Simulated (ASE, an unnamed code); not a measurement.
## Convergence of a linear-scaling basis for CaS/ZrS superlattice along [001] (32 atoms)

Wanted: errors and times of a linear-scaling basis for CaS/ZrS superlattice along [001] (32 atoms). A setting counts as converged where the r.m.s. difference of forces stays under 1 % of the r.m.s. force.

Main program and level: unnamed code; Kohn-Sham DFT, PBE, PAW (set soft_2), plane waves.

### 1. The structure

The cell holds 32 atoms: 8 Ca, 16 S and 8 Zr. Its edges and angles: a = 3.712 Å, b = 3.712 Å, c = 45.095 Å, α = 90.0°, β = 90.0°, γ = 90.0°. It derives from CaS and ZrS. Rock-salt lattice with in-plane constant 5.25 Å; 4 periods of CaS and 4 of ZrS along [001], 1 x 1 in-plane cells; the two parts stretched along z by 1.1474 and 1.0; not relaxed, displaced by a Gaussian of 0.02 Å. Regions: CaS, 16 atoms (8 Ca and 8 S); ZrS, 16 atoms (8 Zr and 8 S).

What the set-up can't give: The cell is under 6 Å thick along two periodic directions, so every atom has periodic images of itself close by, which move with it and show among its neighbours and in g(r). The host structure and its lattice constant were typed by rule, without a check against the phase diagram.

### 2. Plane-wave single point

The first run fixes the reference, at a cutoff of 420 eV.

input.yaml reads:

```yaml
crystal:
  lattice:
    - [3.71231, 0.0, 0.0]
    - [0.0, 3.71231, 0.0]
    - [0.0, 0.0, 45.0954]
  atoms:
    - { symbol: Ca, position: [0.99893, 0.9979, 0.99933] }
    - { symbol: S, position: [0.49917, 0.50358, 0.99968] }
    - { symbol: Ca, position: [0.50654, 0.50453, 0.06662] }
    - { symbol: S, position: [0.00563, 0.00875, 0.0675] }
    - { symbol: Ca, position: [0.00427, 0.00678, 0.13384] }
    - { symbol: S, position: [0.49873, 0.49398, 0.13401] }
    - { symbol: Ca, position: [0.50434, 0.49401, 0.20004] }
    - { symbol: S, position: [0.00057, 0.99897, 0.20084] }
    - { symbol: Ca, position: [0.9946, 0.99655, 0.26785] }
    - { symbol: S, position: [0.50404, 0.49333, 0.26706] }
    - { symbol: Ca, position: [0.49137, 0.4977, 0.33365] }
    - { symbol: S, position: [7.0e-05, 0.99846, 0.33387] }
    - { symbol: Ca, position: [0.99304, 0.99953, 0.40057] }
    - { symbol: S, position: [0.4997, 0.48408, 0.40004] }
    - { symbol: Ca, position: [0.50828, 0.49102, 0.4667] }
    - { symbol: S, position: [0.98893, 0.99761, 0.46766] }
    - { symbol: Zr, position: [0.99674, 0.99977, 0.53407] }
    - { symbol: S, position: [0.49743, 0.50212, 0.53442] }
    - { symbol: Zr, position: [0.49385, 0.49749, 0.5921] }
    - { symbol: S, position: [0.0, 0.99744, 0.59215] }
    - { symbol: Zr, position: [0.0039, 0.00206, 0.65106] }
    - { symbol: S, position: [0.50335, 0.51092, 0.64999] }
    - { symbol: Zr, position: [0.49779, 0.49137, 0.70854] }
    - { symbol: S, position: [0.99563, 0.99671, 0.7091] }
    - { symbol: Zr, position: [0.00081, 0.99266, 0.767] }
    - { symbol: S, position: [0.50251, 0.50659, 0.76736] }
    - { symbol: Zr, position: [0.49858, 0.4992, 0.82536] }
    - { symbol: S, position: [0.9893, 0.99803, 0.82561] }
    - { symbol: Zr, position: [0.00037, 0.01201, 0.88323] }
    - { symbol: S, position: [0.51007, 0.49686, 0.88395] }
    - { symbol: Zr, position: [0.50468, 0.49492, 0.94204] }
    - { symbol: S, position: [0.00273, 0.00117, 0.94129] }
kpoints:
  mp_grid: { grid: [4, 4, 1] }
hamiltonian:
  xc: pbe
scf:
  occupations: { method: fermi_dirac, width: 0.05 }
output:
  forces: true
  stress: true
  populations: intrinsic
  dos:
    method: { smearing: { sigma: 0.08 } }
    de: 0.1
    projected:
      site_lists:
        Ca: [Ca]
        S: [S]
        Zr: [Zr]
        CaS: [0, 1, 2, 3, 4, 5, 6, 7, 8, 9, 10, 11, 12, 13, 14, 15]
        ZrS: [16, 17, 18, 19, 20, 21, 22, 23, 24, 25, 26, 27, 28, 29, 30, 31]
  eigenvalues: true
  write_density: true
  write_potential: true
  volumetric_format: npy
```

On the command line:

```bash
> dft run input.yaml --threads 4 --pin off --max-ram 8192MiB --backend cpu --events-out ev --progress --plain --runs-dir out
```

Numbers of over 12 decimals in the logs are rounded to 6 here.

The program printed:

```text
Engine: dft, x86_64-unknown-linux-gnu
Pseudopotentials: kind: paw
Pseudopotential: Ca, paw, valence charge 10, recommended cutoff 420 eV (normal), Ca.paw
Pseudopotential: S, paw, valence charge 6, recommended cutoff 420 eV (normal), S.paw
Pseudopotential: Zr, paw, valence charge 12, recommended cutoff 420 eV (normal), Zr.paw
Functional definition: PBE
  parameter kappa = 0.804
  parameter beta = 0.066725
  exchange = pbe_x(kappa = kappa, mu = beta*pi^2/3)
  correlation = pbe_c(beta = beta)
Crystal: 32 atoms, lattice volume = 621.471 Å³
Basis set: ecut = 420 eV, 12143 PW (Γ), exchange–correlation on 50×50×640 points (8 copies of the dense FFT grid, shifted against one another)
Bands: 168, of which v1, the nominal top of the filled ones, is band 136 counted from 1 (135 counted from 0)
Symmetry: 1 space group operations
Space group: P1 (ITA 1), of the structure as read, at distance tolerance 8.5e-5 Å
k-points: 10 of 16 (time reversal used)
Non-local potential: Ca, projectors of the file, l = 0: 3, l = 1: 2, l = 2: 2
Non-local potential: S, projectors of the file, l = 0: 2, l = 1: 2, l = 2: 2
Non-local potential: Zr, projectors of the file, l = 0: 3, l = 1: 2, l = 2: 2, l = 3: 2
PAW form: soft (Blöchl's): semilocal exchange-correlation on the pseudo side does not see the compensation charge
PAW one-centre angular grid: Ca, 110 points (default); XC on 64 Gauss nodes
PAW one-centre angular grid: S, 110 points (default); XC on 64 Gauss nodes
PAW one-centre angular grid: Zr, 590 points (default); XC on 64 Gauss nodes
Initial density: superposition of atomic densities (neutral atoms: chi_scale 0, normalization atom), corrected by the library's trained network
Initial wavefunctions: pseudopotential atomic-orbital guess
Functional: x = pbe(κ = 0.804, μ = 0.219515), c = pbe(β = 0.066725)
SCF iter   1: F=—  HF=-62492.481063 eV  |F-HF|=—  |Δ(HF+E_count)|=         —  Δρ=3.15e-3  dr2=3.07e0  ethr=1.77e-3  ⟨swp⟩=9.1  Hψ=8049  notcnv=0  defer=26
preconditioner: auto → Kerker (q_TF=auto, 2.377 Å⁻¹)  [metal: Δε(μ)=0.019 eV  Ē_g=7.819 eV  σ=0.050 eV  W_gap=0.10  n_scr=126 (ndim 8)  ℏωp=17.9 eV  f_vac=0.000  D(μ)=13.45/eV (n_scr^D=88)]
SCF iter   2: F=—  HF=-62492.445955 eV  |F-HF|=—  |Δ(HF+E_count)|=   3.51e-2  Δρ=1.88e-3  dr2=2.04e0  ethr=1.13e-3  ⟨swp⟩=1.2  Hψ=1944  notcnv=0  defer=31
SCF iter   3: F=—  HF=-62492.406373 eV  |F-HF|=—  |Δ(HF+E_count)|=   3.96e-2  Δρ=9.04e-4  dr2=7.65e-1  ethr=7.52e-4  ⟨swp⟩=1.0  Hψ=1571  notcnv=0  defer=38
SCF iter   4: F=—  HF=-62492.382175 eV  |F-HF|=—  |Δ(HF+E_count)|=   2.42e-2  Δρ=7.76e-4  dr2=2.86e-1  ethr=2.81e-4  ⟨swp⟩=2.1  Hψ=1959  notcnv=0  defer=96
SCF iter   5: F=—  HF=-62492.375231 eV  |F-HF|=—  |Δ(HF+E_count)|=   6.94e-3  Δρ=4.77e-4  dr2=2.01e-1  ethr=1.05e-4  ⟨swp⟩=1.2  Hψ=1607  notcnv=0  defer=102
SCF iter   6: F=—  HF=-62492.366809 eV  |F-HF|=—  |Δ(HF+E_count)|=   8.42e-3  Δρ=4.15e-4  dr2=1.27e-1  ethr=7.40e-5  ⟨swp⟩=1.5  Hψ=1765  notcnv=0  defer=103
SCF iter   7: F=—  HF=-62492.359233 eV  |F-HF|=—  |Δ(HF+E_count)|=   7.58e-3  Δρ=3.77e-4  dr2=6.15e-2  ethr=4.67e-5  ⟨swp⟩=2.7  Hψ=1977  notcnv=0  defer=96
SCF iter   8: F=—  HF=-62492.355618 eV  |F-HF|=—  |Δ(HF+E_count)|=   3.61e-3  Δρ=2.67e-4  dr2=4.89e-2  ethr=2.26e-5  ⟨swp⟩=2.0  Hψ=1735  notcnv=0  defer=96
SCF iter   9: F=—  HF=-62492.352532 eV  |F-HF|=—  |Δ(HF+E_count)|=   3.09e-3  Δρ=2.97e-4  dr2=3.48e-2  ethr=1.80e-5  ⟨swp⟩=2.1  Hψ=2093  notcnv=0  defer=96
SCF iter  10: F=—  HF=-62492.351937 eV  |F-HF|=—  |Δ(HF+E_count)|=   5.94e-4  Δρ=2.29e-4  dr2=5.05e-2  ethr=1.28e-5  ⟨swp⟩=1.9  Hψ=1901  notcnv=0  defer=97
[...]
SCF iter  13: F=—  HF=-62492.349120 eV  |F-HF|=—  |Δ(HF+E_count)|=   1.38e-4  Δρ=4.61e-5  dr2=4.76e-4  ethr=3.97e-7  ⟨swp⟩=2.0  Hψ=1744  notcnv=0  defer=92
SCF iter  14: F=—  HF=-62492.349069 eV  |F-HF|=—  |Δ(HF+E_count)|=   5.18e-5  Δρ=2.88e-5  dr2=2.62e-4  ethr=1.75e-7  ⟨swp⟩=2.0  Hψ=1780  notcnv=0  defer=92
SCF iter  15: F=—  HF=-62492.349050 eV  |F-HF|=—  |Δ(HF+E_count)|=   1.88e-5  Δρ=1.75e-5  dr2=1.59e-4  ethr=9.65e-8  ⟨swp⟩=2.0  Hψ=1721  notcnv=0  defer=92
SCF iter  16: F=—  HF=-62492.349039 eV  |F-HF|=—  |Δ(HF+E_count)|=   1.11e-5  Δρ=1.61e-5  dr2=1.09e-4  ethr=5.85e-8  ⟨swp⟩=1.8  Hψ=1661  notcnv=0  defer=89
SCF iter  17: F=—  HF=-62492.349032 eV  |F-HF|=—  |Δ(HF+E_count)|=   6.89e-6  Δρ=1.22e-5  dr2=4.46e-5  ethr=4.01e-8  ⟨swp⟩=2.0  Hψ=1665  notcnv=0  defer=89
SCF iter  18: F=—  HF=-62492.348024 eV  |F-HF|=—  |Δ(HF+E_count)|=   1.01e-3  Δρ=8.17e-6  dr2=9.88e-6  ethr=1.64e-8  ⟨swp⟩=2.0  Hψ=2509  notcnv=0  defer=92
SCF iter  19: F=—  HF=-62492.348024 eV  |F-HF|=—  |Δ(HF+E_count)|=   7.46e-7  Δρ=4.93e-6  dr2=2.54e-6  ethr=3.63e-9  ⟨swp⟩=2.0  Hψ=1735  notcnv=0  defer=92
SCF iter  20: F=—  HF=-62492.348023 eV  |F-HF|=—  |Δ(HF+E_count)|=   2.67e-7  Δρ=2.29e-6  dr2=8.43e-7  ethr=9.33e-10  ⟨swp⟩=2.0  Hψ=1821  notcnv=0  defer=92
SCF iter  21: F=—  HF=-62492.348023 eV  |F-HF|=—  |Δ(HF+E_count)|=   8.80e-8  Δρ=1.33e-6  dr2=3.24e-7  ethr=3.10e-10  ⟨swp⟩=2.0  Hψ=1822  notcnv=0  defer=92
SCF iter  22: F=-62492.348023 eV  HF=-62492.348023 eV  |F-HF|=7.18e-8  |Δ(HF+E_count)|=   2.70e-8  Δρ=7.30e-7  dr2=7.47e-8  ethr=3.68e-11  ⟨swp⟩=15.4  Hψ=12389  notcnv=0
SCF 1 converged in 22 iterations: F = -62492.348023 eV  dr2 = 7.47e-8
  greatest PAW one-centre occupation: 0.996 electrons in one spin orbital (limit 2), on the Zr atom at site 26 (counted from 0), in its partial waves of l = 0
SCF converged after 22 iterations
Free energy (F): -62492.348023 eV
Harris-Foulkes:  -62492.348023 eV  (|F-HF|=7.18e-8)
Internal energy: -62492.239106 eV  (E = F + TS)
E sigma→0 (E₀):  -62492.293565 eV
Entropy (-TS):   -0.108917 eV (-3.404 meV/atom)
Fermi energy:    11.689651 eV
--- Per-component energies (eV) ---
  E_band       = -1590.420055
  E_kinetic    = 6684.812490
  E_local      = -26697.697689  (includes V_loc(G=0)·N_el)
  E_nonlocal   = 1600.608237
  E_hartree    = 11208.028023
  E_xc         = -3987.513201
  E_vxc        = -4354.154575  (∫ρ·V_xc dr)
  E_paw        = -40106.961298  (= ΣΔE_a)
  E_vpaw       = -1240.047289  (= ΣTr[D̂ρ^β])
  E_aug_tail   = 0.000176  (compensation charges beyond the density's cutoff)
  E_ewald      = -11193.515844
  E_smearing   = -0.108917  (= −TS)
  E_closure    = 0.000000  (closes the sum)
  Σ components = -62492.348023   (vs F -62492.348023, Δ=0.00e0)
--- Forces (eV/Å), atoms counted from 1 ---
  atom   1  Ca     0.02473076     0.19151286     0.68522556
  atom   2  S      0.01755602    -0.19423245     0.57976125
  atom   3  Ca    -0.04492641     0.10718799     0.09879841
  atom   4  S      0.00974231    -0.15044488    -0.14548211
  atom   5  Ca    -0.16214508    -0.38658291     0.03151991
  atom   6  S      0.17963344     0.39396975    -0.06937563
  atom   7  Ca    -0.11953573     0.15423680     0.06930445
  atom   8  S      0.10779476    -0.14549266    -0.03299204
  atom   9  Ca     0.28376693    -0.08966798    -0.14144281
  atom  10  S     -0.28784799     0.10590296     0.08729652
  atom  11  Ca     0.27321029     0.00786230    -0.06574448
  atom  12  S     -0.25813288    -0.03906819     0.09050669
  atom  13  Ca     0.21176744    -0.46262734    -0.12895630
  atom  14  S     -0.20066799     0.49134992     0.17595030
[...]
atom  31  Zr    -0.07149625     0.19048331    -0.56363346
  atom  32  S      0.04263615    -0.16806771    -0.38075917
  max |Σ_I F_I| component: 7.09e-5 eV/Å
--- Stress (GPa, compression-positive) ---
        8.440734      -0.038501       0.006311
       -0.038501       8.436994      -0.020709
        0.006311      -0.020709      -0.690910
  P = ⅓ Tr σ = 5.3956 GPa (53.956 kbar)
--- Band table (eV; the first three rows and the last of 10) ---
  k-point 0: bands = ["-38.3593", "-38.3176", "-38.3020", "-38.3002", [... 152 levels ...], "12.4094", "12.4220", "12.4788", "12.5188", "12.6816", "12.9263", "13.0046", "13.0845", "13.0968", "13.1883", "13.2995", "13.5660"]
[...]
--- intrinsic populations: 32 sites ---
  site symbol       q [e]
     0     Ca      8.4020
     1      S      7.2494
     2     Ca      8.4194
[...]
31      S      6.3562
  spilling = 0.000005 (of n_electrons = 272.000000)
```

The job ended after 90 s (4 threads of AMD EPYC 7R43, shared host; peak memory 2.5 GiB; 5.7 min of CPU time).

Read from the output:

```
free energy                             : -62492.3480 eV
free energy per atom                    : -1952.8859 eV/atom
SCF cycles                              : 22
pressure                                : 5.396 GPa
r.m.s. force component                  : 0.2561 eV/Å
longest force                           : 0.8792 eV/Å
Fermi energy                            : 11.69 eV
levels partly filled by over 2 per cent : 24
spilling of the projection              : 5.00e-6
```

The r.m.s. force component of 0.26 eV/Å sets the scale for the differences below.

### 3. Support functions low

With localised support functions most steps grow linearly with size, though the diagonalisation grows faster unless the density matrix is cut; this run measures error and cost at this size. The level low gives here a grid of 18×18×192 points and a radius of 4.02 Å.

This step: Kohn-Sham DFT, PBE, PAW (set soft_2), localised support functions (low) (unnamed code).

input.yaml, the sections that differ from step 2:

```yaml
scf:
  occupations: { method: fermi_dirac, width: 0.05 }
  eigensolver: { kind: { support_functions: { accuracy: low } } }
  mixing: { beta: 0.2 }
  max_iter: 150
output:
  forces: true
  eigenvalues: true
# crystal, kpoints, hamiltonian: as in step 2
```

The program printed:

```text
Warning: scf.eigensolver.kind.support_functions: disabling space-group detection — the functions' gradient is summed over unrotated k-points, so no spatial operation reduces the k-mesh or symmetrises the density; time reversal is kept, so that k and −k are solved as one point where they differ and the mesh holds both, and exact exchange and, on two spinor components, a DFT+U term hold to it where the run has them: [...]
settings of this run that can trade accuracy for cost: scf.eigensolver.kind.support_functions; scf.eigensolver.kind.support_functions.accuracy: low [...]
[...]
Crystal: 32 atoms, lattice volume = 621.471 Å³
Basis set: ecut = 420 eV, 12143 PW (Γ), exchange–correlation on 50×50×640 points (8 copies of the dense FFT grid, shifted against one another)
Bands: 164, of which v1, the nominal top of the filled ones, is band 136 counted from 1 (135 counted from 0)
Symmetry: 1 space group operations
k-points: 10 of 16 (time reversal used)
[...]
Eigensolver: Support functions (low, 18×18×192 points, laid for a spacing of at most 0.246777 Å, radius 4.024525 Å, 3 species' potentials softened for the grid, 3 wholly corrected for its errors in the mean over positions, 3 with the egg-box correction, energy correction by stochastic trace)
[...]
SCF iter   1: F=—  HF=-62473.392724 eV  |F-HF|=—  |Δ(HF+E_count)|=         —  Δρ=3.23e-2  dr2=1.11e1  ethr=1.00e-1
[...]
SCF iter  39: F=—  HF=-62492.344782 eV  |F-HF|=—  |Δ(HF+E_count)|=   2.60e-4  Δρ=1.72e-5  dr2=8.23e-6  ethr=4.59e-9  κ⁻¹=4.4e-5(r=7)
SCF iter  40: F=-62492.345023 eV  HF=-62492.345027 eV  |F-HF|=4.06e-6  |Δ(HF+E_count)|=   2.45e-4  Δρ=1.50e-5  dr2=5.30e-6  ethr=3.03e-9
SCF 1 converged in 40 iterations: F = -62492.355876 eV  dr2 = 5.30e-6
[...]
SCF converged after 40 iterations
Stability not checked: this state was not tested for a lower state beside it, because the mixer in use, unlike msr1, does not test its closes by its own steps (another_mixer; see scf.mixing.algorithm and scf.lower_state_search)
Free energy (F): -62492.355876 eV
[...]
Internal energy: -62492.247180 eV  (E = F + TS)
E sigma→0 (E₀):  -62492.301528 eV
Entropy (-TS):   -0.108696 eV (-3.397 meV/atom)
Fermi energy:    11.690163 eV
[...]
Σ components = -62492.355876   (vs F -62492.355876, Δ=0.00e0)
--- Forces (eV/Å), atoms counted from 1 ---
  atom   1  Ca     0.02457049     0.19122946     0.68613773
  atom   2  S      0.01755237    -0.19403149     0.57921631
  atom   3  Ca    -0.04488531     0.10717996     0.09793741
  atom   4  S      0.00970107    -0.15040450    -0.14490809
[...]
atom  32  S      0.04256576    -0.16794238    -0.38021176
  max |Σ_I F_I| component: 1.93e-3 eV/Å
--- Band table (eV; the first three rows and the last of 10) ---
[...]
```

Run time: 6.7 min. Hardware: 4 threads; peak memory 1.6 GiB; 24 min of CPU time.

The program notes that the band table was not solved further than the SCF left it and it switched symmetry off.

Keys that differ from the reference: support_functions.accuracy = "low", scf.max_iter = 150 and scf.mixing.beta = 0.2.

Forces differ from the reference by 0.56 meV/Å r.m.s., 0.22 % of their size, well within a tolerance of 1 %; the energy by -0.25 meV/atom. It took 6.7 min and 40 cycles; the reference's time can't be set against it, since the two runs asked for unlike analyses.

### 4. Support functions medium

The level medium is asked for. Here it resolves to the same grid and radius as in the run with support functions low, so the basis is not new.

This step: Kohn-Sham DFT, PBE, PAW (set soft_2), localised support functions (medium) (unnamed code).

input.yaml, the sections that differ from step 3:

```yaml
scf:
  occupations: { method: fermi_dirac, width: 0.05 }
  eigensolver: { kind: { support_functions: { accuracy: medium } } }
  mixing: { beta: 0.2 }
  max_iter: 150
# crystal, kpoints, hamiltonian, output: as in step 3
```

The program printed:

```text
[...]
Crystal: 32 atoms, lattice volume = 621.471 Å³
Basis set: ecut = 420 eV, 12143 PW (Γ), exchange–correlation on 50×50×640 points (8 copies of the dense FFT grid, shifted against one another)
Bands: 164, of which v1, the nominal top of the filled ones, is band 136 counted from 1 (135 counted from 0)
Symmetry: 1 space group operations
k-points: 10 of 16 (time reversal used)
[...]
Eigensolver: Support functions (medium, 18×18×192 points, laid for a spacing of at most 0.246777 Å, radius 4.024525 Å, 3 species' potentials softened for the grid, 3 wholly corrected for its errors in the mean over positions, 3 with the egg-box correction, energy correction by stochastic trace)
[...]
SCF iter   1: F=—  HF=-62473.392724 eV  |F-HF|=—  |Δ(HF+E_count)|=         —  Δρ=3.23e-2  dr2=1.11e1  ethr=1.00e-1
[...]
SCF iter  47: F=—  HF=-62492.345259 eV  |F-HF|=—  |Δ(HF+E_count)|=   7.43e-8  Δρ=3.24e-6  dr2=6.82e-7  ethr=3.11e-10  κ⁻¹=3.1e-6(r=7)
SCF iter  48: F=-62492.345259 eV  HF=-62492.345259 eV  |F-HF|=5.37e-7  |Δ(HF+E_count)|=   7.44e-9  Δρ=2.87e-6  dr2=6.14e-7  ethr=2.51e-10
SCF 1 converged in 48 iterations: F = -62492.355876 eV  dr2 = 6.14e-7
[...]
SCF converged after 48 iterations
[...]
Free energy (F): -62492.355876 eV
[...]
Internal energy: -62492.247173 eV  (E = F + TS)
E sigma→0 (E₀):  -62492.301524 eV
Entropy (-TS):   -0.108703 eV (-3.397 meV/atom)
Fermi energy:    11.690075 eV
[...]
Σ components = -62492.355876   (vs F -62492.355876, Δ=0.00e0)
--- Forces (eV/Å), atoms counted from 1 ---
  atom   1  Ca     0.02456898     0.19122455     0.68567227
  atom   2  S      0.01755399    -0.19404246     0.57910790
  atom   3  Ca    -0.04488338     0.10717604     0.09820640
  atom   4  S      0.00970283    -0.15039615    -0.14495743
[...]
atom  32  S      0.04255812    -0.16793359    -0.37975143
  max |Σ_I F_I| component: 1.90e-3 eV/Å
--- Band table (eV; the first three rows and the last of 10) ---
[...]
```

Wall time 8.4 min (4 threads); peak memory 1.6 GiB.

Keys that differ from the reference: support_functions.accuracy = "medium", scf.max_iter = 150 and scf.mixing.beta = 0.2.

Forces differ from the reference by 0.54 meV/Å r.m.s., 0.21 % of their size, well within a tolerance of 1 %; the energy by -0.25 meV/atom. It took 8.4 min and 48 cycles; the reference's time can't be set against it, since the two runs asked for unlike analyses.

### 5. Support functions medium, radius 3.22 Å

The radius confines each support function; a larger one gives more freedom and more work per atom.

input.yaml, the sections that differ from step 4:

```yaml
scf:
  occupations: { method: fermi_dirac, width: 0.05 }
  eigensolver: { kind: { support_functions: { accuracy: medium, radius: 3.22 } } }
  mixing: { beta: 0.2 }
  max_iter: 150
# crystal, kpoints, hamiltonian, output: as in step 4
```

The program printed:

```text
Warning: scf.eigensolver.kind.support_functions: disabling space-group detection — the functions' gradient is summed over unrotated k-points, so no spatial operation reduces the k-mesh or symmetrises the density; time reversal is kept, so that k and −k are solved as one point where they differ and the mesh holds both, and exact exchange and, on two spinor components, a DFT+U term hold to it where the run has them: [...]
settings of this run that can trade accuracy for cost: scf.eigensolver.kind.support_functions [...]
Engine: dft, x86_64-unknown-linux-gnu
Pseudopotentials: kind: paw
Pseudopotential: Ca, paw, valence charge 10, recommended cutoff 420 eV (normal), Ca.paw
Pseudopotential: S, paw, valence charge 6, recommended cutoff 420 eV (normal), S.paw
Pseudopotential: Zr, paw, valence charge 12, recommended cutoff 420 eV (normal), Zr.paw
[... 5 lines on functional and potentials left out ...]
Error: SCF: the radius of support functions is under 3.83 Å, the least for these sites at the functions' level (scf.eigensolver.kind.support_functions.accuracy). Use scf.eigensolver.kind: auto, or type scf.eigensolver.kind.support_functions.radius at least as long, [...]
```

Run time: 3.1 s. Hardware: 4 threads; peak memory 0.27 GiB.

The program refuses radii under 3.83 Å for these atoms at this level.

[end of part 1 of 2]

[Logs are printed without paths, hosts, clocks, repeated set-up lines and the standing remarks that a program may print on its own settings, such as how far it seeks lower states.]

[Hosts, paths, dates, database ids (printed as entryN), source tags and the programs' standing remarks are cut or masked in the printed files.]
